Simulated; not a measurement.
**Generalised stacking fault on (110) of a KCl-RbCl solid solution (80 atoms): cost and accuracy of settings**

Aim: see how far forces, energy, pressure and gap of generalised stacking fault on (110) of a KCl-RbCl solid solution (80 atoms) move when the settings change, and what each change costs. A setting counts as converged where the r.m.s. difference of forces stays under 1 % of the r.m.s. force.

Main program and level: unnamed code; Kohn-Sham DFT, PBE, PAW (set soft_2), plane waves.

### Step 1. Set-up

The cell holds 80 atoms: 13 Rb, 40 Cl and 27 K. Cell: a = 7.339 Å, b = 10.379 Å, c = 26.137 Å, α = 90.0°, β = 85.3°, γ = 90.0°. It derives from KCl and RbCl. CsCl-type KCl lattice (a = 3.6697 Å, the value set for the mixture), cell with z along [110], 2 x 2 x 5 periods; the third cell vector is tilted by 0.583 of [001] and lengthened by 0.1 Å, so the cell holds one fault; displaced by a Gaussian of 0.01 Å; 13 of 40 K sites given to Rb at random (lattice constant by Vegard's rule between KCl and RbCl).

Before any run, some limits are plain. The host structure and its lattice constant were typed by rule, without a check against the phase diagram.

### Step 2. Plane-wave single point

The first run fixes the reference, at a cutoff of 420 eV.

Input file input.yaml:

```yaml
crystal:
  lattice:
    - [7.3394, 0.0, 0.0]
    - [0.0, 10.37948, 0.0]
    - [2.14068, 0.0, 26.0487]
  atoms:
    - { symbol: Rb, position: [0.70875, 0.00092, 0.99566] }
    - { symbol: Cl, position: [0.22043, 0.00062, 0.09925] }
    - { symbol: K, position: [0.21009, 0.99894, 0.99608] }
    - { symbol: Cl, position: [0.7223, 0.9991, 0.09992] }
    - { symbol: K, position: [0.7072, 0.49869, 0.99572] }
    - { symbol: Cl, position: [0.22253, 0.49817, 0.09923] }
    - { symbol: K, position: [0.20705, 0.49943, 0.99551] }
    - { symbol: Cl, position: [0.72401, 0.49891, 0.09929] }
    - { symbol: K, position: [0.9726, 0.25071, 0.09866] }
    - { symbol: Cl, position: [0.19323, 0.24935, 0.19882] }
    - { symbol: Rb, position: [0.47109, 0.24975, 0.0991] }
    - { symbol: Cl, position: [0.69361, 0.24953, 0.19853] }
    - { symbol: K, position: [0.94399, 0.99888, 0.19899] }
    - { symbol: Cl, position: [0.16369, 0.00132, 0.29812] }
    - { symbol: Rb, position: [0.44179, 0.00078, 0.19902] }
    - { symbol: Cl, position: [0.66328, 0.99887, 0.29884] }
    - { symbol: K, position: [0.96963, 0.74814, 0.09963] }
    - { symbol: Cl, position: [0.19091, 0.75033, 0.19914] }
    - { symbol: K, position: [0.4726, 0.75142, 0.09866] }
    - { symbol: Cl, position: [0.69316, 0.74958, 0.1989] }
    - { symbol: K, position: [0.94167, 0.50196, 0.19937] }
    - { symbol: Cl, position: [0.16272, 0.49997, 0.29846] }
    - { symbol: K, position: [0.44205, 0.50155, 0.19845] }
    - { symbol: Cl, position: [0.66364, 0.49973, 0.29901] }
    - { symbol: K, position: [0.91126, 0.24855, 0.29879] }
    - { symbol: Cl, position: [0.13332, 0.25023, 0.39814] }
    - { symbol: K, position: [0.41417, 0.24952, 0.29866] }
    - { symbol: Cl, position: [0.63153, 0.25172, 0.39778] }
    - { symbol: Rb, position: [0.88123, 0.99859, 0.39799] }
    - { symbol: Cl, position: [0.10458, 0.00269, 0.49788] }
    - { symbol: Rb, position: [0.38078, 0.00218, 0.39826] }
    - { symbol: Cl, position: [0.60513, 0.99894, 0.49801] }
    - { symbol: K, position: [0.91302, 0.74991, 0.29759] }
    - { symbol: Cl, position: [0.13218, 0.75149, 0.3978] }
    - { symbol: Rb, position: [0.41296, 0.75012, 0.2985] }
    - { symbol: Cl, position: [0.63415, 0.7496, 0.39834] }
    - { symbol: K, position: [0.88456, 0.50076, 0.39757] }
    - { symbol: Cl, position: [0.1022, 0.49905, 0.49769] }
    - { symbol: K, position: [0.3847, 0.49924, 0.39807] }
    - { symbol: Cl, position: [0.60403, 0.50026, 0.49752] }
    - { symbol: Rb, position: [0.85508, 0.24981, 0.49807] }
    - { symbol: Cl, position: [0.07436, 0.24918, 0.5978] }
    - { symbol: K, position: [0.35557, 0.25017, 0.49754] }
    - { symbol: Cl, position: [0.57675, 0.24835, 0.59776] }
    - { symbol: K, position: [0.82659, 0.99892, 0.59714] }
    - { symbol: Cl, position: [0.0484, 0.99979, 0.6969] }
    - { symbol: K, position: [0.32914, 0.99889, 0.59774] }
    - { symbol: Cl, position: [0.54505, 0.00089, 0.6967] }
    - { symbol: K, position: [0.8566, 0.75044, 0.49765] }
    - { symbol: Cl, position: [0.07524, 0.74896, 0.59783] }
    - { symbol: K, position: [0.35747, 0.75048, 0.49779] }
    - { symbol: Cl, position: [0.57502, 0.74877, 0.59786] }
    - { symbol: K, position: [0.82553, 0.49884, 0.59711] }
    - { symbol: Cl, position: [0.04652, 0.4991, 0.69631] }
    - { symbol: Rb, position: [0.32596, 0.49942, 0.59705] }
    - { symbol: Cl, position: [0.54588, 0.50057, 0.69699] }
    - { symbol: Rb, position: [0.79734, 0.25001, 0.69702] }
    - { symbol: Cl, position: [0.01574, 0.24898, 0.79682] }
    - { symbol: K, position: [0.29654, 0.24964, 0.69698] }
    - { symbol: Cl, position: [0.51892, 0.25107, 0.79683] }
    - { symbol: K, position: [0.76888, 0.00029, 0.79629] }
    - { symbol: Cl, position: [0.98779, 0.9996, 0.89657] }
    - { symbol: K, position: [0.26905, 0.00109, 0.79594] }
    - { symbol: Cl, position: [0.48942, 0.00119, 0.896] }
    - { symbol: Rb, position: [0.79482, 0.74889, 0.69675] }
    - { symbol: Cl, position: [0.01469, 0.74988, 0.79577] }
    - { symbol: K, position: [0.29874, 0.74961, 0.69764] }
    - { symbol: Cl, position: [0.51807, 0.74917, 0.79655] }
    - { symbol: Rb, position: [0.76672, 0.50013, 0.79658] }
    - { symbol: Cl, position: [0.99049, 0.50137, 0.89549] }
    - { symbol: Rb, position: [0.26924, 0.50019, 0.79643] }
    - { symbol: Cl, position: [0.49057, 0.49923, 0.89666] }
    - { symbol: K, position: [0.73685, 0.24854, 0.89646] }
    - { symbol: Cl, position: [0.96048, 0.24951, 0.99587] }
    - { symbol: K, position: [0.23967, 0.24925, 0.89615] }
    - { symbol: Cl, position: [0.45865, 0.2492, 0.99604] }
    - { symbol: K, position: [0.7397, 0.74971, 0.89558] }
    - { symbol: Cl, position: [0.95858, 0.74949, 0.99572] }
    - { symbol: Rb, position: [0.24018, 0.75033, 0.89632] }
    - { symbol: Cl, position: [0.46188, 0.75161, 0.99571] }
kpoints:
  mp_grid: { grid: [2, 1, 1] }
hamiltonian:
  xc: pbe
scf:
  occupations: { method: gaussian, width: 0.05 }
output:
  forces: true
  stress: true
  populations: true
  dos:
    method: { smearing: { sigma: 0.15 } }
    de: 0.1
    projected: { site_lists: { Cl: [Cl], K: [K], Rb: [Rb] } }
  eigenvalues: true
  write_density: true
  write_potential: true
  volumetric_format: npy
  elf: true
```

Command:

```
> dft run input.yaml --threads 4 --pin off --max-ram 8192MiB --backend cpu --events-out ev --progress --plain --runs-dir out
```

Numbers of over 12 decimals in the logs are rounded to 6 here.

The program printed:

```text
Engine: dft, aarch64-unknown-linux-gnu
Pseudopotentials: kind: paw
Pseudopotential: Rb, paw, valence charge 9, recommended cutoff 420 eV (normal), Rb.paw
Pseudopotential: Cl, paw, valence charge 7, recommended cutoff 420 eV (normal), Cl.paw
Pseudopotential: K, paw, valence charge 9, recommended cutoff 420 eV (normal), K.paw
Functional definition: PBE
  parameter kappa = 0.804
  parameter beta = 0.066725
  exchange = pbe_x(kappa = kappa, mu = beta*pi^2/3)
  correlation = pbe_c(beta = beta)
Crystal: 80 atoms, lattice volume = 1984.368 Å³
Basis set: ecut = 420 eV, 38857 PW (Γ), exchange–correlation on 100×144×360 points (8 copies of the dense FFT grid, shifted against one another)
Bands: 400, of which v1, the nominal top of the filled ones, is band 320 counted from 1 (319 counted from 0)
Symmetry: 1 space group operations
Space group: P1 (ITA 1), of the structure as read, at distance tolerance 1.3e-4 Å
k-points: 2
Non-local potential: Rb, projectors of the file, l = 0: 3, l = 1: 2, l = 2: 2
Non-local potential: Cl, projectors of the file, l = 0: 2, l = 1: 2, l = 2: 2
Non-local potential: K, projectors of the file, l = 0: 3, l = 1: 2, l = 2: 2
PAW form: soft (Blöchl's): semilocal exchange-correlation on the pseudo side does not see the compensation charge
PAW one-centre angular grid: Rb, 110 points (default); XC on 64 Gauss nodes
PAW one-centre angular grid: Cl, 110 points (default); XC on 64 Gauss nodes
PAW one-centre angular grid: K, 110 points (default); XC on 64 Gauss nodes
Initial density: superposition of atomic densities (neutral atoms: chi_scale 0, normalization atom), corrected by the library's trained network
Initial wavefunctions: pseudopotential atomic-orbital guess
Functional: x = pbe(κ = 0.804, μ = 0.219515), c = pbe(β = 0.066725)
SCF iter   1: F=—  HF=-127320.299617 eV  |F-HF|=—  |Δ(HF+E_count)|=         —  Δρ=4.00e-4  dr2=1.08e-2  ethr=1.77e-3  ⟨swp⟩=12.5  Hψ=4758  notcnv=0  defer=47
preconditioner: auto → Resta (q_TF=auto, 2.259 Å⁻¹)  ε∞=2.9  [insulator: Δε(μ)=5.513 eV  Ē_g=14.319 eV  σ=0.050 eV  W_gap=1.00  n_scr=398 (ndim 8)  ℏωp=19.7 eV  f_vac=0.003  D(μ)=0.00/eV (n_scr^D=0)  ε∞_Penn≈2.9]
SCF iter   2: F=—  HF=-127320.276260 eV  |F-HF|=—  |Δ(HF+E_count)|=   2.34e-2  Δρ=2.23e-4  dr2=2.94e-3  ethr=1.68e-6  ⟨swp⟩=3.5  Hψ=1892  notcnv=0  defer=49
SCF iter   3: F=—  HF=-127320.275305 eV  |F-HF|=—  |Δ(HF+E_count)|=   9.55e-4  Δρ=9.78e-5  dr2=2.76e-4  ethr=4.59e-7  ⟨swp⟩=2.0  Hψ=1137  notcnv=0  defer=49
SCF iter   4: F=—  HF=-127320.275249 eV  |F-HF|=—  |Δ(HF+E_count)|=   5.63e-5  Δρ=3.64e-5  dr2=3.12e-5  ethr=4.31e-8  ⟨swp⟩=3.0  Hψ=1098  notcnv=0  defer=49
SCF iter   5: F=—  HF=-127320.273832 eV  |F-HF|=—  |Δ(HF+E_count)|=   1.42e-3  Δρ=7.55e-6  dr2=1.07e-6  ethr=4.88e-9  ⟨swp⟩=2.0  Hψ=1397  notcnv=0  defer=54
SCF iter   6: F=—  HF=-127320.273833 eV  |F-HF|=—  |Δ(HF+E_count)|=   7.58e-7  Δρ=1.98e-6  dr2=1.22e-7  ethr=1.68e-10  ⟨swp⟩=2.0  Hψ=1217  notcnv=0  defer=54
SCF iter   7: F=-127320.273833 eV  HF=-127320.273833 eV  |F-HF|=8.00e-10  |Δ(HF+E_count)|=   7.99e-9  Δρ=7.14e-7  dr2=8.33e-9  ethr=1.56e-11  ⟨swp⟩=17.5  Hψ=6683  notcnv=0
SCF 1 converged in 7 iterations: F = -127320.273833 eV  dr2 = 8.33e-9
  greatest PAW one-centre occupation: 0.988 electrons in one spin orbital (limit 2), on the K atom at site 8 (counted from 0), in its partial waves of l = 0
SCF converged after 7 iterations
Free energy (F): -127320.273833 eV
Harris-Foulkes:  -127320.273833 eV  (|F-HF|=8.00e-10)
Internal energy: -127320.273833 eV  (E = F + TS)
E sigma→0 (E₀):  -127320.273833 eV
Fermi energy:    6.421015 eV
--- Per-component energies (eV) ---
  E_band       = -3488.323106
  E_kinetic    = 15944.294967
  E_local      = -27223.069783  (includes V_loc(G=0)·N_el)
  E_nonlocal   = 3740.023340
  E_hartree    = 8204.224194
  E_xc         = -9711.268944
  E_vxc        = -11218.563524  (∫ρ·V_xc dr)
  E_paw        = -81520.642419  (= ΣΔE_a)
  E_vpaw       = -1139.455466  (= ΣTr[D̂ρ^β])
  E_aug_tail   = 0.003469  (compensation charges beyond the density's cutoff)
  E_ewald      = -36753.838657
  E_smearing   = -0.000000  (= −TS)
  E_closure    = -0.000000  (closes the sum)
  Σ components = -127320.273833   (vs F -127320.273833, Δ=0.00e0)
--- Forces (eV/Å), atoms counted from 1 ---
  atom   1  Rb    -0.10855701    -0.02531911    -1.11006230
  atom   2  Cl    -0.06509816    -0.15693743     0.58072073
  atom   3  K     -0.11501693     0.00185552    -0.84371899
  atom   4  Cl     0.33966307    -0.13005002     1.10443009
  atom   5  K     -0.05981530     0.03260678    -0.78712511
  atom   6  Cl     0.01555835     0.19259249     0.64455081
  atom   7  K     -0.07501501     0.02249853    -0.75624003
  atom   8  Cl     0.14741105     0.15802385     0.65513039
  atom   9  K      0.08873111    -0.01300396     0.93197822
  atom  10  Cl    -0.20259556     0.17123008     0.13893456
  atom  11  Rb     0.20102395     0.00997339     1.32569072
  atom  12  Cl     0.18943910     0.15020831     0.16490329
  atom  13  K     -0.03205276     0.04867859    -0.00848535
  atom  14  Cl    -0.19975194     0.09089960    -0.08484541
[...]
atom  79  Rb    -0.02497645     0.02456956    -0.01978467
  atom  80  Cl    -0.13853971    -0.18072391    -0.62358832
  max |Σ_I F_I| component: 1.69e-5 eV/Å
--- Stress (GPa, compression-positive) ---
        5.185677       0.007790       0.208295
        0.007790       4.682087      -0.002948
        0.208295      -0.002948       6.431410
  P = ⅓ Tr σ = 5.4331 GPa (54.331 kbar)
--- Band table (eV) ---
  k-point 0: bands = ["-24.1645", "-24.1630", "-24.1589", "-24.1557", [... 384 levels ...], "12.0871", "12.0984", "12.1423", "12.2182", "12.2258", "12.2429", "12.2569", "12.2673", "12.2727", "12.2904", "12.3095", "12.3169"]
  k-point 1: bands = ["-24.1638", "-24.1614", "-24.1568", "-24.1507", [... 384 levels ...], "12.0980", "12.1046", "12.1361", "12.1552", "12.1711", "12.2302", "12.2432", "12.2643", "12.2742", "12.2892", "12.3255", "12.3435"]
--- Löwdin populations: 80 sites ---
  site symbol       q [e]
     0     Rb      8.1940
     1     Cl      7.6979
     2      K      8.2457
[...]
79     Cl      7.6991
  spilling = 0.004382 (of n_electrons = 640.000000)
```

Elapsed: 3.9 min, on 4 threads of Arm Neoverse N1, shared host; peak memory 6.6 GiB; 10 min of CPU time.

Numbers from this run:

| Item | Value |
| --- | --- |
| free energy | -127320.2738 eV |
| free energy per atom | -1591.5034 eV/atom |
| SCF cycles | 7 |
| pressure | 5.433 GPa |
| r.m.s. force component | 0.2531 eV/Å |
| longest force | 1.484 eV/Å |
| Fermi energy | 6.421 eV |
| gap (highest filled to lowest empty level) | 5.515 eV |
| spilling of the projection | 0.004382 |

The r.m.s. force component of 0.25 eV/Å and the pressure of 5.4 GPa set the scale for the differences below.

### Step 3. Γ point alone

Dropping to Γ tests how far the cell itself samples the zone.

input.yaml, the sections that differ from step 2:

```yaml
kpoints:
  mp_grid: { grid: [1, 1, 1] }
output:
  forces: true
  stress: true
  populations: intrinsic
  dos:
    method: { smearing: { sigma: 0.15 } }
    de: 0.1
    projected: { site_lists: { Cl: [Cl], K: [K], Rb: [Rb] } }
  eigenvalues: true
# crystal, hamiltonian, scf: as in step 2
```

The program printed:

```text
[...]
Crystal: 80 atoms, lattice volume = 1984.368 Å³
Basis set: ecut = 420 eV, 38857 PW (Γ), exchange–correlation on 100×144×360 points (8 copies of the dense FFT grid, shifted against one another)
Bands: 400, of which v1, the nominal top of the filled ones, is band 320 counted from 1 (319 counted from 0)
Symmetry: 1 space group operations
[...]
k-points: 1
[...]
SCF iter   1: F=—  HF=-127316.968368 eV  |F-HF|=—  |Δ(HF+E_count)|=         —  Δρ=1.80e-3  dr2=7.63e-2  ethr=1.77e-3  ⟨swp⟩=11.0  Hψ=2107  notcnv=0  defer=47
[...]
SCF iter   7: F=-127316.920604 eV  HF=-127316.920604 eV  |F-HF|=8.22e-9  |Δ(HF+E_count)|=   3.36e-7  Δρ=1.20e-6  dr2=3.02e-8  ethr=1.56e-11  ⟨swp⟩=16.0  Hψ=2543  notcnv=0
SCF 1 converged in 7 iterations: F = -127316.920604 eV  dr2 = 3.02e-8
[...]
SCF converged after 7 iterations
Free energy (F): -127316.920604 eV
[...]
Internal energy: -127316.920604 eV  (E = F + TS)
E sigma→0 (E₀):  -127316.920604 eV
Fermi energy:    6.452268 eV
[...]
--- Forces (eV/Å), atoms counted from 1 ---
  atom   1  Rb    -0.10848788    -0.02376162    -1.13613310
  atom   2  Cl    -0.07399320    -0.14505722     0.59002761
  atom   3  K     -0.11506442     0.00059861    -0.86364441
  atom   4  Cl     0.34666437    -0.12762914     1.11759657
  atom   5  K     -0.05907320     0.03110804    -0.79885185
  atom   6  Cl     0.01144904     0.18019223     0.65044078
  atom   7  K     -0.07554963     0.02213318    -0.76946621
  atom   8  Cl     0.14800421     0.15051945     0.66154125
  atom   9  K      0.08857864    -0.01063576     0.95023271
  atom  10  Cl    -0.21175001     0.16104190     0.12858103
  atom  11  Rb     0.20065152     0.01093090     1.35079390
  atom  12  Cl     0.20019466     0.14140368     0.15085466
  atom  13  K     -0.03125724     0.04899467    -0.01291340
  atom  14  Cl    -0.20803706     0.09183569    -0.08146554
[...]
atom  79  Rb    -0.02518565     0.02349227    -0.01232934
  atom  80  Cl    -0.13682596    -0.16547999    -0.63479296
  max |Σ_I F_I| component: 1.74e-5 eV/Å
--- Stress (GPa, compression-positive) ---
        7.313436       0.007739       0.207903
        0.007739       4.587500      -0.003819
        0.207903      -0.003819       6.148977
  P = ⅓ Tr σ = 6.0166 GPa (60.166 kbar)
--- Band table (eV) ---
[...]
--- intrinsic populations: 80 sites ---
  site symbol       q [e]
     0     Rb      8.1814
     1     Cl      7.7840
     2      K      8.2343
[...]
79     Cl      7.7850
  spilling = 0.000000 (of n_electrons = 640.000000)
```

Elapsed: 2.1 min, on 4 threads; peak memory 2.3 GiB; 3.9 min of CPU time.

Forces differ from the reference by 7.4 meV/Å r.m.s., 2.9 % of their size, over a tolerance of 1 %; the energy by +42 meV/atom, the pressure by +0.58 GPa and the gap by -0.029 eV. The setting is coarser than the default on purpose.

### Step 4. Support functions medium

With localised support functions most steps grow linearly with size, though the diagonalisation grows faster unless the density matrix is cut; this run measures error and cost at this size. The level medium gives here a grid of 30×48×108 points and a radius of 4.36 Å.

This step: Kohn-Sham DFT, PBE, PAW (set soft_2), localised support functions (medium).

input.yaml, the sections that differ from step 3:

```yaml
kpoints:
  mp_grid: { grid: [2, 1, 1] }
scf:
  occupations: { method: gaussian, width: 0.05 }
  eigensolver: { kind: { support_functions: { accuracy: medium } } }
  mixing: { beta: 0.2 }
  max_iter: 150
output:
  forces: true
  stress: true
  eigenvalues: true
# crystal, hamiltonian: as in step 3
```

The program printed:

```text
Warning: scf.eigensolver.kind.support_functions: disabling space-group detection — the functions' gradient is summed over unrotated k-points, so no spatial operation reduces the k-mesh or symmetrises the density; time reversal is kept, so that k and −k are solved as one point where they differ and the mesh holds both, and exact exchange and, on two spinor components, a DFT+U term hold to it where the run has them: [...]
settings of this run that can trade accuracy for cost: scf.eigensolver.kind.support_functions [...]
[...]
Crystal: 80 atoms, lattice volume = 1984.368 Å³
Basis set: ecut = 420 eV, 38857 PW (Γ), exchange–correlation on 100×144×360 points (8 copies of the dense FFT grid, shifted against one another)
Bands: 384, of which v1, the nominal top of the filled ones, is band 320 counted from 1 (319 counted from 0)
Symmetry: 1 space group operations
k-points: 2
[...]
Eigensolver: Support functions (medium, 30×48×108 points, laid for a spacing of at most 0.246777 Å, radius 4.355941 Å, 3 species' potentials softened for the grid, 3 wholly corrected for its errors in the mean over positions, 3 with the egg-box correction, energy correction by stochastic trace)
[...]
SCF iter   1: F=—  HF=-127325.589865 eV  |F-HF|=—  |Δ(HF+E_count)|=         —  Δρ=3.81e-2  dr2=4.71e1  ethr=1.00e-1
[...]
SCF iter  16: F=—  HF=-127320.281161 eV  |F-HF|=—  |Δ(HF+E_count)|=   5.57e-4  Δρ=8.33e-6  dr2=1.87e-6  ethr=4.12e-10  κ⁻¹=2.6e-6(r=7)
SCF iter  17: F=-127320.281641 eV  HF=-127320.281641 eV  |F-HF|=6.99e-8  |Δ(HF+E_count)|=   4.79e-4  Δρ=3.47e-6  dr2=3.06e-7  ethr=2.93e-10
SCF 1 converged in 17 iterations: F = -127320.290989 eV  dr2 = 3.06e-7
[...]
SCF converged after 17 iterations
Stability not checked: this state was not tested for a lower state beside it, because the mixer in use, unlike msr1, does not test its closes by its own steps (another_mixer; see scf.mixing.algorithm and scf.lower_state_search)
Free energy (F): -127320.290989 eV
[...]
Internal energy: -127320.290989 eV  (E = F + TS)
E sigma→0 (E₀):  -127320.290989 eV
Fermi energy:    6.420919 eV
[...]
Σ components = -127320.290989   (vs F -127320.290989, Δ=0.00e0)
--- Forces (eV/Å), atoms counted from 1 ---
  atom   1  Rb    -0.10841217    -0.02531771    -1.11045392
  atom   2  Cl    -0.06534933    -0.15695163     0.58107219
  atom   3  K     -0.11450204     0.00187519    -0.84511781
  atom   4  Cl     0.33955799    -0.12998162     1.10442056
[...]
atom  80  Cl    -0.13855671    -0.18065211    -0.62453739
  max |Σ_I F_I| component: 6.57e-3 eV/Å
--- Stress (GPa, compression-positive) ---
        5.200037       0.007778       0.210461
        0.007778       4.682614      -0.002930
        0.210461      -0.002930       6.445583
  P = ⅓ Tr σ = 5.4427 GPa (54.427 kbar)
--- Band table (eV) ---
[...]
```

It took 8.8 min on 4 threads; peak memory 2.4 GiB.

The program notes that the band table was not solved further than the SCF left it and it switched symmetry off.

Keys that differ from the reference: support_functions.accuracy = "medium", scf.max_iter = 150 and scf.mixing.beta = 0.2.

Forces differ from the reference by 0.28 meV/Å r.m.s., 0.11 % of their size, well within a tolerance of 1 %; the energy by -0.21 meV/atom. It took 8.8 min and 17 cycles; the reference's time can't be set against it, since the two runs asked for unlike analyses.

(Continued in part 2 of 2.)

[Logs are printed without paths, hosts, clocks, repeated set-up lines and the standing remarks that a program may print on its own settings, such as how far it seeks lower states.]

[Hosts, paths, dates, database ids (printed as entryN), source tags and the programs' standing remarks are cut or masked in the printed files.]
